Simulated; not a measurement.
# Band extrema and thermoelectric coefficients of GaAs (6H polytype, cell built by hand), part 2 of 4

How do electrons and holes move in GaAs (6H polytype, cell built by hand)? Find the band edges, their curvature and the transport coefficients against doping.

DFT r2SCAN, scalar-relativistic, plane waves, PAW; PAW set soft_1.

So far, gap on the ground-state mesh (eV): step 2 (a first look on a coarse mesh) 1.03.

## Step 3: Relaxing the structure

Gaps and masses hang on the geometry, which is therefore relaxed at this level first.

Input file input.yaml:

```yaml
crystal:
  lattice:
    - [3.998, 0.0, 0.0]
    - [-1.999, 3.46237, 0.0]
    - [0.0, 0.0, 19.58612]
  atoms:
    - { symbol: Ga, position: [0.0, 0.0, 0.0] }
    - { symbol: Ga, position: [0.333333, 0.666667, 0.166667] }
    - { symbol: Ga, position: [0.666667, 0.333333, 0.333333] }
    - { symbol: Ga, position: [0.0, 0.0, 0.5] }
    - { symbol: Ga, position: [0.666667, 0.333333, 0.666667] }
    - { symbol: Ga, position: [0.333333, 0.666667, 0.833333] }
    - { symbol: As, position: [0.0, 0.0, 0.125] }
    - { symbol: As, position: [0.333333, 0.666667, 0.291667] }
    - { symbol: As, position: [0.666667, 0.333333, 0.458333] }
    - { symbol: As, position: [0.0, 0.0, 0.625] }
    - { symbol: As, position: [0.666667, 0.333333, 0.791667] }
    - { symbol: As, position: [0.333333, 0.666667, 0.958333] }
kpoints:
  mp_grid: { grid: [9, 9, 2] }
hamiltonian:
  xc: r2scan
  pseudopotentials: { kind: paw, paw: { folder: soft_1 } }
scf:
  occupations: { method: gaussian, width: 0.02 }
output:
  forces: true
  stress: true
  eigenvalues: true
  write_density: true
  write_potential: true
  elf: true
  volumetric_format: npy
relax:
  adjacent_minimum: "off"
  f_tol: 0.005
  max_steps: 80
  cell: { stress_tol: 0.05 }
```

Run with:

```bash
$ dft run input.yaml --threads 4 --pin off --max-ram 10240MiB --backend cpu --events-out ev --progress --plain --runs-dir out
```

Numbers of over 12 decimals in the logs are rounded to 6 here.

The log of the run:

```text
[...]
Crystal: 12 atoms, lattice volume = 271.122 Å³
Basis set: ecut = 500 eV, 6929 PW (Γ), exchange–correlation on 120×120×576 points (64 copies of the dense FFT grid, shifted against one another)
Bands: 101, of which v1, the nominal top of the filled ones, is band 84 counted from 1 (83 counted from 0)
Symmetry: 12 space group operations
[...]
k-points: 24 of 162
[...]
SCF iter   9: F=-51934.589895 eV  HF=-51934.589895 eV  |F-HF|=4.95e-9  |Δ(HF+E_count)|=   4.42e-7  Δρ=3.58e-6  dr2=3.74e-8  dr2_τ=4.44e-10  ethr=5.95e-11  ⟨swp⟩=9.5  Hψ=15894  notcnv=0
SCF 1 converged in 9 iterations: F = -51934.589895 eV  dr2 = 3.74e-8
[...]
relax step   1: F+E_penalty+E_count = -51934.58989516 eV  Δ(F+E_penalty+E_count) = +0.000e0 eV  max|allowed force component| = 8.100e-2 eV/Å  Δτ_max = 0.0000 Å  P = +0.434 GPa  Ω = 271.122 Å³  (9 SCF iters, dr2 threshold 1.00e-7 eV, accepted)
Crystal: 12 atoms, lattice volume = 272.621 Å³
Basis set: ecut = 500 eV, 6953 PW (Γ), exchange–correlation on 120×120×576 points (64 copies of the dense FFT grid, shifted against one another)
[...]
SCF iter   6: F=-51934.593115 eV  HF=-51934.593115 eV  |F-HF|=1.26e-8  |Δ(HF+E_count)|=   1.44e-7  Δρ=6.76e-6  dr2=1.92e-7  dr2_τ=2.16e-9  ethr=7.14e-10  ⟨swp⟩=9.0  Hψ=19118  notcnv=0
SCF 2 converged in 6 iterations: F = -51934.593115 eV  dr2 = 1.92e-7
relax step   2: F+E_penalty+E_count = -51934.59311489 eV  Δ(F+E_penalty+E_count) = -3.220e-3 eV  max|allowed force component| = 4.505e-2 eV/Å  Δτ_max = 0.0128 Å  P = +0.023 GPa  Ω = 272.621 Å³  energy of the carried Pulay correction = -3.773e-4 eV  (6 SCF iters, dr2 threshold 1.20e-6 eV, accepted)
Crystal: 12 atoms, lattice volume = 272.676 Å³
Basis set: ecut = 500 eV, 6941 PW (Γ), exchange–correlation on 120×120×576 points (64 copies of the dense FFT grid, shifted against one another)
[...]
SCF iter   5: F=-51934.593815 eV  HF=-51934.593815 eV  |F-HF|=4.31e-8  |Δ(HF+E_count)|=   1.23e-7  Δρ=6.13e-6  dr2=9.58e-8  dr2_τ=1.06e-9  ethr=7.55e-11  ⟨swp⟩=10.1  Hψ=21064  notcnv=0
SCF 3 converged in 5 iterations: F = -51934.593815 eV  dr2 = 9.58e-8
[...]
relax step   3: F+E_penalty+E_count = -51934.59381527 eV  Δ(F+E_penalty+E_count) = -7.004e-4 eV  max|allowed force component| = 8.524e-3 eV/Å  Δτ_max = 0.0040 Å  P = +0.011 GPa  Ω = 272.676 Å³  energy of the carried Pulay correction = -3.912e-4 eV  (5 SCF iters, dr2 threshold 1.27e-7 eV, accepted)
[...]
relax step   4: F+E_penalty+E_count = -51934.59381962 eV  Δ(F+E_penalty+E_count) = -4.352e-6 eV  max|allowed force component| = 2.522e-4 eV/Å  Δτ_max = 0.0005 Å  P = +0.000 GPa  Ω = 272.716 Å³  energy of the carried Pulay correction = -4.013e-4 eV  (5 SCF iters, dr2 threshold 4.54e-9 eV, accepted)
[...]
SCF iter   5: F=-51934.594226 eV  HF=-51934.594226 eV  |F-HF|=2.91e-11  |Δ(HF+E_count)|=   1.58e-9  Δρ=1.40e-7  dr2=2.85e-11  dr2_τ=1.07e-12  ethr=1.00e-12  ⟨swp⟩=6.0  Hψ=10857  notcnv=0
SCF 5 converged in 5 iterations: F = -51934.594226 eV  dr2 = 2.85e-11
relax step   5: F+E_penalty+E_count = -51934.59422625 eV  Δ(F+E_penalty+E_count) = -4.066e-4 eV  max|allowed force component| = 2.489e-4 eV/Å  Δτ_max = 0.0000 Å  P = +0.001 GPa  Ω = 272.716 Å³  stress off target by 2.47e-3 GPa  SCF on the basis re-selected at this cell (its energy is not comparable with the rows above)  (5 SCF iters)
basis re-selected at this cell: Δ(F+E_penalty+E_count) = -4.066e-4 eV, ΔP = +0.001 GPa vs the last step (what re-selecting the basis moved, of the pressure what is left beyond the Pulay correction that the steps carried, after the strain that the cell walked since its last selection, with what the two solves' SCF thresholds leave and, on support functions, any second-order correction that the steps lacked; it is no m [...]
SCF converged after 5 iterations
Free energy (F): -51934.594226 eV
[...]
Internal energy: -51934.594226 eV  (E = F + TS)
E sigma→0 (E₀):  -51934.594226 eV
Fermi energy:    8.114237 eV
[...]
--- Forces (eV/Å), atoms counted from 1 ---
  atom   1  Ga     0.00000000    -0.00000000     0.00024035
  atom   2  Ga     0.00000000     0.00000000    -0.00018353
  atom   3  Ga     0.00000000     0.00000000    -0.00016799
  atom   4  Ga     0.00000000     0.00000000     0.00024035
  atom   5  Ga     0.00000000    -0.00000000    -0.00018353
  atom   6  Ga    -0.00000000    -0.00000000    -0.00016799
  atom   7  As     0.00000000    -0.00000000    -0.00024961
  atom   8  As     0.00000000     0.00000000     0.00023346
  atom   9  As    -0.00000000     0.00000000     0.00012289
  atom  10  As    -0.00000000     0.00000000    -0.00024961
  atom  11  As     0.00000000    -0.00000000     0.00023346
  atom  12  As     0.00000000    -0.00000000     0.00012289
  max |Σ_I F_I| component: 8.85e-6 eV/Å
--- Stress (GPa, compression-positive) ---
        0.000854       0.000000       0.000000
        0.000000       0.000854       0.000000
        0.000000       0.000000       0.002469
  P = ⅓ Tr σ = 0.0014 GPa (0.014 kbar)
--- Band table (eV; the first three rows and the last of 24) ---
  k-point 0: bands = [... 80 lower, 7.2628, 7.5640, 7.6282, 7.6282, 8.6000, 8.8901, 9.0747, 9.2563, ... 13 higher]
  k-point 1: bands = [... 80 lower, 7.5137, 7.5137, 7.5137, 7.5137, 8.9512, 8.9512, 9.3504, 9.3504, ... 13 higher]
  k-point 2: bands = [... 80 lower, 7.0261, 7.0611, 7.3927, 7.4683, 9.5810, 9.7818, 9.9103, 10.1217, ... 13 higher]
  k-point 23: bands = [... 80 lower, 5.3531, 5.3531, 5.5487, 5.5487, 10.5668, 10.5668, 10.6189, 10.6189, ... 13 higher]
--- Relaxed structure (4 steps of the walk, 4 accepted, 1 SCFs on fresh bases) ---
  F+E_penalty+E_count = -51934.59422625 eV   max|allowed force component| = 2.489e-4 eV/Å   (the final SCF, on the basis selected at the relaxed cell)
  cell:  # Å, volume = 272.7164 Å³
    - [4.001401, 0, 2.9049570690706704e-18]
    - [-2.000701, 3.465315, -1.1307057055415173e-18]
    - [1.423132420460314e-17, 1.820221882098168e-18, 19.667828]
  atoms:
    - { symbol: Ga, position: [-1.0540661081503616e-19, 0, -0.000135566] }
    - { symbol: Ga, position: [0.333333, 0.666667, 0.167039] }
    - { symbol: Ga, position: [0.666667, 0.333333, 0.333280] }
    - { symbol: Ga, position: [-1.0540661081503511e-19, 0, 0.499864] }
    - { symbol: Ga, position: [0.666667, 0.333333, 0.667039] }
    - { symbol: Ga, position: [0.333333, 0.666667, 0.833280] }
    - { symbol: As, position: [1.9756028397826966e-19, 0, 0.125254] }
    - { symbol: As, position: [0.333333, 0.666667, 0.291652] }
    - { symbol: As, position: [0.666667, 0.333333, 0.457911] }
    - { symbol: As, position: [1.9756028397827043e-19, 0, 0.625254] }
    - { symbol: As, position: [0.666667, 0.333333, 0.791652] }
    - { symbol: As, position: [0.333333, 0.666667, 0.957911] }
```

Elapsed: 5.7 min, on 4 threads of Intel Xeon at 2.50GHz (Skylake/Cascade Lake), shared host; peak memory 1.8 GiB; 19 min of CPU time.

Step by step:

```
step  energy less that of the first step (eV)  largest force component (eV/Å)  pressure (GPa)  volume (Å³)
   1                                   0.0000                          0.0810            0.43       271.12
   2                                  -0.0032                          0.0450            0.02       272.62
   3                                  -0.0039                          0.0085            0.01       272.68
   4                                  -0.0039                          0.0003            0.00       272.72
  5*                                  -0.0043                          0.0002            0.00       272.72
```

Relaxation steps marked * repeat the geometry before them on a plane-wave basis chosen anew for their cell, so energy and pressure can jump there.

Forces are held to the 12 operations that the run works with; a distortion that breaks them can't arise in this run.

```
conventional cell, symmetrised  before   after  change
                         a (Å)   3.998   4.001  +0.1 %
                         b (Å)   3.998   4.001  +0.1 %
                         c (Å)  19.586  19.668  +0.4 %
              volume (Å³/atom)   22.59   22.73  +0.6 %
```

This step gave:

| Item | Value |
| --- | --- |
| free energy | -51934.5942 eV |
| pressure | 0.001392 GPa |
| energy per atom | -4327.8829 eV |
| volume per atom | 22.73 Å³/atom |
| gap on the ground-state mesh | 0.9719 eV |
| direct gap on the ground-state mesh | 0.9719 eV |

ELF in the ac plane at fractional y = 0.000, with atoms of Ga and As within 0.2 Å of it. It is the smooth field of the valence electrons, not physical close to the nuclei.

Values, 24 rows by 14 columns, each cell a mean:
```
0.11 0.14 0.24 0.35 0.58 0.65 0.62 0.61 0.64 0.64 0.49 0.32 0.19 0.13
0.18 0.19 0.24 0.33 0.44 0.50 0.52 0.52 0.51 0.49 0.40 0.30 0.21 0.18
0.02 0.03 0.04 0.07 0.14 0.21 0.27 0.28 0.25 0.19 0.11 0.06 0.03 0.02
0.02 0.03 0.08 0.17 0.31 0.39 0.43 0.43 0.42 0.38 0.26 0.14 0.05 0.02
0.02 0.04 0.14 0.32 0.56 0.68 0.74 0.74 0.72 0.66 0.48 0.27 0.08 0.03
0.01 0.02 0.07 0.19 0.39 0.53 0.62 0.64 0.60 0.50 0.31 0.15 0.04 0.02
0.08 0.07 0.07 0.08 0.14 0.22 0.29 0.31 0.27 0.19 0.11 0.08 0.07 0.08
0.52 0.53 0.54 0.52 0.42 0.32 0.24 0.23 0.26 0.34 0.46 0.53 0.54 0.53
0.20 0.28 0.57 0.70 0.70 0.54 0.31 0.26 0.39 0.59 0.72 0.68 0.45 0.24
0.37 0.44 0.60 0.63 0.55 0.37 0.15 0.11 0.22 0.42 0.60 0.63 0.54 0.41
0.57 0.57 0.53 0.45 0.26 0.12 0.04 0.03 0.06 0.15 0.34 0.48 0.55 0.57
0.12 0.09 0.20 0.25 0.33 0.36 0.34 0.33 0.35 0.36 0.29 0.25 0.15 0.08
0.13 0.14 0.24 0.35 0.57 0.64 0.62 0.61 0.63 0.64 0.49 0.32 0.19 0.13
0.18 0.19 0.24 0.33 0.44 0.50 0.52 0.52 0.51 0.49 0.40 0.30 0.21 0.18
0.02 0.03 0.04 0.07 0.14 0.21 0.26 0.28 0.25 0.19 0.11 0.06 0.03 0.02
0.02 0.03 0.08 0.17 0.31 0.39 0.42 0.43 0.42 0.38 0.26 0.14 0.05 0.02
0.02 0.04 0.14 0.33 0.57 0.68 0.74 0.75 0.73 0.66 0.48 0.27 0.08 0.03
0.01 0.02 0.07 0.19 0.39 0.53 0.62 0.64 0.60 0.50 0.31 0.15 0.04 0.02
0.08 0.08 0.07 0.08 0.14 0.22 0.29 0.31 0.27 0.20 0.11 0.08 0.07 0.08
0.52 0.53 0.54 0.51 0.42 0.32 0.24 0.23 0.26 0.34 0.46 0.52 0.54 0.52
0.20 0.28 0.57 0.70 0.69 0.53 0.31 0.26 0.39 0.59 0.72 0.68 0.45 0.25
0.37 0.44 0.60 0.63 0.55 0.37 0.15 0.11 0.22 0.42 0.60 0.63 0.54 0.41
0.57 0.57 0.53 0.45 0.26 0.12 0.04 0.03 0.06 0.15 0.34 0.48 0.55 0.57
0.12 0.09 0.20 0.25 0.33 0.36 0.34 0.33 0.35 0.36 0.29 0.25 0.15 0.08
```
Columns run along a (4.0 Å), rows up along c (19.7 Å). Atoms in or near the plane, at fractional coordinates: Ga at (0.00, 0.00), Ga at (0.00, 0.50), As at (0.00, 0.13), As at (0.00, 0.63).

Valence density in the ac plane at fractional y = 0.000, with atoms of Ga and As within 0.2 Å of it. It is the smooth field of the valence electrons, not physical close to the nuclei.

Values in e/Å³, 24 rows by 14 columns, each cell a mean:
```
10  5  1  0  0  0  0  0  0  0  0  0  2  6
 0  0  0  0  0  0  0  0  0  0  0  0  0  0
 0  0  0  0  0  0  0  0  0  0  0  0  0  0
 0  0  0  0  0  0  0  0  0  0  0  0  0  0
 0  0  0  0  0  0  0  0  0  0  0  0  0  0
 0  0  0  0  0  0  0  0  0  0  0  0  0  0
 0  0  0  0  0  0  0  0  0  0  0  0  0  0
 0  0  0  0  0  0  0  0  0  0  0  0  0  0
21 10  1  1  0  0  0  0  0  0  0  1  3 13
11  5  1  0  0  0  0  0  0  0  0  0  2  7
 1  0  0  0  0  0  0  0  0  0  0  0  0  1
20  9  1  0  0  0  0  0  0  0  0  0  3 12
11  5  1  0  0  0  0  0  0  0  0  0  2  7
 0  0  0  0  0  0  0  0  0  0  0  0  0  0
 0  0  0  0  0  0  0  0  0  0  0  0  0  0
 0  0  0  0  0  0  0  0  0  0  0  0  0  0
 0  0  0  0  0  0  0  0  0  0  0  0  0  0
 0  0  0  0  0  0  0  0  0  0  0  0  0  0
 0  0  0  0  0  0  0  0  0  0  0  0  0  0
 0  0  0  0  0  0  0  0  0  0  0  0  0  0
20 10  1  1  0  0  0  0  0  0  0  1  3 13
11  5  1  0  0  0  0  0  0  0  0  0  2  7
 1  0  0  0  0  0  0  0  0  0  0  0  0  1
21  9  1  0  0  0  0  0  0  0  0  0  3 12
```
Columns run along a (4.0 Å), rows up along c (19.7 Å). Atoms in or near the plane, at fractional coordinates: Ga at (0.00, 0.00), Ga at (0.00, 0.50), As at (0.00, 0.13), As at (0.00, 0.63).

Electrostatic potential energy in the ac plane at fractional y = 0.000, with atoms of Ga and As within 0.2 Å of it. With pseudopotentials it is smooth inside the atoms' cores, unlike the true potential.

Values in eV, 24 rows by 14 columns, each cell a mean:
```
13 11  2  1  7  8  7  7  7  8  5  0  6 12
 6  7  9 10 10  9  8  8  8  9 10  9  8  7
11 11 11 11 11 10 10 10 10 10 11 11 11 11
11 11 11 10  9  8  7  6  7  8 10 10 11 11
12 11 11 10  8  7  5  4  6  7  9 10 11 11
12 12 11 11 10  9  8  7  8  9 10 11 11 12
11 11 11 11 11 10 10 10 10 10 11 11 11 11
 2  3  6  8  9  8  7  6  7  8  9  8  5  3
14  9 -5 -3  6  8  8  7  8  8  3 -5  0 11
 7  2 -5  0  8 10 11 11 11 10  6 -2 -3  4
 0  1  5  8 10 11 11 11 11 11  9  7  3  1
19 17  4  0  7  9 10 10 10  9  4 -1 10 18
14 11  2  1  7  8  7  7  7  8  5  0  6 12
 6  7  9 10 10  9  8  8  8  9 10  9  8  7
11 11 11 11 11 10 10 10 10 10 11 11 11 11
11 11 11 10  9  8  6  6  7  8 10 10 11 11
12 11 11 10  8  7  5  4  5  7  9 10 11 11
12 12 11 11 10  9  8  7  8  9 10 11 11 12
11 11 11 11 11 10 10 10 10 10 11 11 11 11
 2  3  6  8  9  8  7  6  7  8  9  8  5  3
14  9 -5 -3  6  8  8  7  8  8  3 -5  0 12
 6  2 -4  0  8 10 11 11 11 10  6 -2 -3  4
 0  1  5  8 10 11 11 11 11 11  9  7  3  1
19 17  4  0  7  9 10 10 10  9  4 -1 10 18
```
Columns run along a (4.0 Å; values clipped at the 3rd and 97th percentile), rows up along c (19.7 Å). Atoms in or near the plane, at fractional coordinates: Ga at (0.00, 0.00), Ga at (0.00, 0.50), As at (0.00, 0.13), As at (0.00, 0.63).

[end of part 2 of 4]

[Launcher and loader lines and one remark on files are left out of these logs.]

[Logs are printed without paths, hosts, clocks, repeated set-up lines and the standing remarks that a program may print on its own settings, such as how far it seeks lower states.]

[Hosts, paths, dates, database ids (printed as entryN), source tags and the programs' standing remarks are cut or masked in the printed files.]
